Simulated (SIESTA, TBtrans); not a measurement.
# Green-function transport: 5 atomic layers of GaAs(001), As-terminated, between Ag(100) leads (relaxed at zero bias, lead layers held), part 2 of 2

A study of how the conductance of 5 atomic layers of GaAs(001), As-terminated, between Ag(100) leads (relaxed at zero bias, lead layers held) changes with the level of theory. The current runs along the third cell vector; the first and last atoms are layers of the leads.

SIESTA 5.4.2 and TBtrans 5.4.2; PBE, numerical atomic orbitals (DZP), PseudoDojo norm-conserving files converted to PSML; other levels are named step by step (the session's first sound run).

So far, transmission at the Fermi level: step 5 (T(E) at 0 V, case PBE, DZP, periodic) 0.330. Also open channels of the lead: step 5 1.84.

### 6. Self-consistent junction, 0 V, case basis SZP

This step: PBE, numerical atomic orbitals (SZP), PseudoDojo norm-conserving files converted to PSML; periodic run of the junction (SIESTA 5.4.2).

Changed here: basis SZP. A smaller basis is cheaper as a rule and a larger one more complete; the conductance shows what that is worth. The electrode was run again at this level first.

The input, DEV.fdf:

```
SystemLabel DEV
NumberOfAtoms 31
NumberOfSpecies 3
%block ChemicalSpeciesLabel
  1 47 Ag
  2 33 As
  3 31 Ga
%endblock ChemicalSpeciesLabel
LatticeConstant 1.0 Ang
%block LatticeVectors
  4.150000 0.000000 0.000000
  0.000000 4.150000 0.000000
  0.000000 0.000000 34.060170
%endblock LatticeVectors
AtomicCoordinatesFormat Ang
%block AtomicCoordinatesAndAtomicSpecies
  0.000000 0.000000 1.037500 1
  2.075000 2.075000 1.037500 1
  2.075000 0.000000 3.112500 1
  0.000000 2.075000 3.112500 1
  0.000000 0.000000 5.187500 1
  2.075000 2.075000 5.187500 1
  2.075000 0.000000 7.262500 1
  0.000000 2.075000 7.262500 1
  0.000000 0.000000 9.315765 1
  2.075000 2.075000 9.312442 1
  2.075000 -0.000000 11.260061 1
  0.000000 2.075000 11.499387 1
  -0.000000 0.000000 13.189437 2
  2.075000 -0.000000 14.616601 3
  2.075000 2.075000 15.990649 2
  0.000000 2.075000 17.366315 3
  0.000000 0.000000 18.793554 2
  2.075000 0.000000 20.484994 1
  -0.000000 2.075000 20.725331 1
  -0.000000 0.000000 22.672366 1
  2.075000 2.075000 22.675998 1
  2.075000 -0.000000 24.731772 1
  -0.000000 2.075000 24.738206 1
  0.000000 0.000000 26.797670 1
  2.075000 2.075000 26.797670 1
  2.075000 0.000000 28.872670 1
  0.000000 2.075000 28.872670 1
  0.000000 0.000000 30.947670 1
  2.075000 2.075000 30.947670 1
  2.075000 0.000000 33.022670 1
  0.000000 2.075000 33.022670 1
%endblock AtomicCoordinatesAndAtomicSpecies
XC.Functional GGA
XC.Authors PBE
PAO.BasisSize SZP
PAO.EnergyShift 0.01 Ry
PAO.SplitNorm 0.15
Mesh.Cutoff 300 Ry
ElectronicTemperature 300 K
Spin non-polarized
MaxSCFIterations 200
SCF.MustConverge true
SCF.DM.Tolerance 0.0001
SCF.H.Tolerance 0.001 eV
SCF.Mixer.Method Pulay
SCF.Mixer.Weight 0.05
SCF.Mixer.History 10
WriteMullikenPop 1
%block kgrid.MonkhorstPack
  6 0 0 0.0
  0 6 0 0.0
  0 0 2 0.0
%endblock kgrid.MonkhorstPack
%block TS.Elecs
  Left
  Right
%endblock TS.Elecs
%block TS.Elec.Left
  HS ELEC.TSHS
  DM-init bulk
  chemical-potential Left
  semi-inf-direction -A3
  electrode-position 1
  bulk true
  Eta 0.0001 eV
  Out-of-core true
  tbt.Out-of-core false
%endblock TS.Elec.Left
%block TS.Elec.Right
  HS ELEC.TSHS
  DM-init bulk
  chemical-potential Right
  semi-inf-direction +A3
  electrode-position end -1
  bulk true
  Eta 0.0001 eV
  Out-of-core true
  tbt.Out-of-core false
%endblock TS.Elec.Right
%block TS.ChemPots
  Left
  Right
%endblock TS.ChemPots
%block TS.ChemPot.Left
  mu V/2
  contour.eq
    begin
      C-Left
      T-Left
    end
%endblock TS.ChemPot.Left
%block TS.Contour.C-Left
  part circle
  from -110.0 eV + V/2 to -10 kT + V/2
  points 40
  method g-legendre
%endblock TS.Contour.C-Left
%block TS.Contour.T-Left
  part tail
  from prev to inf
  points 10
  method g-fermi
%endblock TS.Contour.T-Left
%block TS.ChemPot.Right
  mu -V/2
  contour.eq
    begin
      C-Right
      T-Right
    end
%endblock TS.ChemPot.Right
%block TS.Contour.C-Right
  part circle
  from -110.0 eV - V/2 to -10 kT - V/2
  points 40
  method g-legendre
%endblock TS.Contour.C-Right
%block TS.Contour.T-Right
  part tail
  from prev to inf
  points 10
  method g-fermi
%endblock TS.Contour.T-Right
TS.Elecs.Neglect.Principal true
TS.Contours.Eq.Pole 2.5 eV
%block TS.Contours.nEq
  neq
%endblock TS.Contours.nEq
%block TS.Contour.nEq.neq
  part line
  from -|V|/2 - 5 kT to |V|/2 + 5 kT
  delta 0.02 eV
  method mid-rule
%endblock TS.Contour.nEq.neq
Diag.ParallelOverK true
SaveElectrostaticPotential true
DM.UseSaveDM true
SolutionMethod diagon
TS.HS.Save true
```

Started as:

```bash
$ OMP_NUM_THREADS=1 mpirun -n 4 siesta DEV.fdf > szp.scf0.out
```

Run time: 2 min. Hardware: 4 MPI ranks of Arm Neoverse V2, shared host; peak memory 1.2 GiB.

Numbers from this step:

```yaml
free_energy: -122452.7941 eV
fermi_energy: -2.537 eV
orbitals: 408
lead_step: 0.01016 eV
```

Counted from each run's Fermi level, the end layer's on-site energies lie 0.010 eV from those of the bulk electrode, a small step on average. The largest force on an atom between the electrode layers is 0.54 eV/Å.

### 7. T(E) at 0 V, case basis SZP

This step: PBE, numerical atomic orbitals (SZP), PseudoDojo norm-conserving files converted to PSML; Hamiltonian of the periodic cell between leads' self-energies (TBtrans 5.4.2).

The input, TBT.fdf:

```
TS.Voltage 0 eV
TBT.HS DEV.TSHS
%block TBT.k
  12 0 0 0.0
  0 12 0 0.0
  0 0 1 0.0
%endblock TBT.k
%block TBT.Contour.line
  from -1.02 eV to 1.02 eV
  delta 0.04 eV
  method mid-rule
%endblock TBT.Contour.line
TBT.T.Bulk true
TBT.DOS.Gf true
TBT.T.Eig 0
TBT.Elecs.Eta 0.0001 eV
%include DEV.fdf
```

Started as:

```bash
$ OMP_NUM_THREADS=1 mpirun -n 4 tbtrans TBT.fdf > szp.tbt0.out
```

Wall time 1.9 min (4 MPI ranks); peak memory 0.2 GiB.

This step gave:

```
transmission at the Fermi level : 0.3113
conductance                     : 0.3117 G₀
conductance per area            : 1.40e14 S/m²
```

One spin. Table of transmission by energy, zero at the Fermi level:

```
energy (eV)  transmission
     -1.000         0.312
     -0.920         0.324
     -0.880         0.343
     -0.800         0.381
     -0.720         0.383
     -0.640         0.351
     -0.600         0.346
     -0.520         0.333
     -0.440         0.319
     -0.360         0.319
     -0.320         0.342
     -0.240         0.359
     -0.200         0.374
     -0.160         0.357
     -0.120         0.325
     -0.040         0.303
      0.000         0.311
      0.040         0.323
      0.120         0.311
      0.160         0.305
      0.240         0.321
      0.320         0.332
      0.360         0.338
      0.440         0.341
      0.520         0.348
      0.600         0.357
      0.640         0.362
      0.720         0.372
      0.800         0.382
      0.880         0.396
      0.920         0.403
      1.000         0.423
```

The conductance is 0.312 G0, 5.6 % under that of the case PBE, DZP, periodic. Per area that is a resistance of 0.00713 Ω µm², or 5.92 fΩ m² once the contact resistance of the lead's 1.840 channels (thermal mean) is taken off.

### 8. Levels compared

This step: transmission of one junction over levels of basis, functional and code, with cost (SIESTA post-processed).

The levels are set side by side. They share one geometry, unless a row names other leads, so they differ by the settings that each row names.

Times from shared hosts. Ladder, by row:

```
             level  program  T at E_F, sum over listed spins  conductance (G0)  r.m.s. of T(E) from the first row  core-minutes, all zero-bias steps
PBE, DZP, periodic  TBtrans                           0.3298              0.33                                  0                              42.53
         basis SZP  TBtrans                           0.3113            0.3117                            0.01935                              16.41
```

1e-10 stands for smaller values and for energies where a level's lead has no channel. Table of transmission by energy, zero at the Fermi level:

```
energy (eV)  PBE, DZP, periodic  basis SZP
     -1.000               0.332      0.312
     -0.920               0.354      0.324
     -0.800               0.399      0.381
     -0.720               0.401      0.383
     -0.600               0.363      0.346
     -0.520               0.351      0.333
     -0.440               0.336      0.319
     -0.320               0.359      0.342
     -0.240               0.375      0.359
     -0.200               0.386      0.374
     -0.160               0.373      0.357
     -0.040               0.323      0.303
      0.000               0.330      0.311
      0.040               0.339      0.323
      0.120               0.332      0.311
      0.160               0.320      0.305
      0.240               0.347      0.321
      0.320               0.354      0.332
      0.440               0.363      0.341
      0.520               0.367      0.348
      0.600               0.375      0.357
      0.720               0.388      0.372
      0.800               0.399      0.382
      0.920               0.420      0.403
      1.000               0.441      0.423
```

### 9. What came out

```yaml
conductance_pbe_dzp_periodic: 0.330 G₀
conductance_basis_szp: 0.312 G₀
largest_force_component_left_on_a_free_atom_in_the_relaxation_shown_at_its_settings: 0.0657 eV/Å
```

The conductance is 0.330 G0 by PBE, DZP, periodic and spans 0.312 (basis SZP) to 0.330 G0 (PBE, DZP, periodic) over the 2 levels of the ladder counted here; side tests aren't counted. So the choice hardly matters here. In the case PBE, DZP, periodic the junction passes 18 % of what the lead's channels allow. Among rungs that give a conductance the cost spans 16 to 43 core-minutes on shared hosts, where costs within about 30 % count as alike and the number of cycles enters too; among the ladder's rungs the cheapest within 10 % of the conductance by PBE, DZP, periodic is basis SZP, a match at the Fermi level that need not hold over the whole curve. The transverse mesh and the energy step were not refined, so the conductance is not shown to be converged. The barrier is strained to the lead's lattice, with one termination and registry; semilocal functionals give it too small a gap. Of the session's 8 records, 1 is not shown: repeated electrode runs and relaxations, cycles of the same form as earlier ones, some side tests of settings, or summaries that rest on unsound runs.

[Logs are printed without paths, hosts, clocks, repeated set-up lines and the standing remarks that a program may print on its own settings, such as how far it seeks lower states.]

[Hosts, paths, dates, database ids (printed as entryN), source tags and the programs' standing remarks are cut or masked in the printed files.]
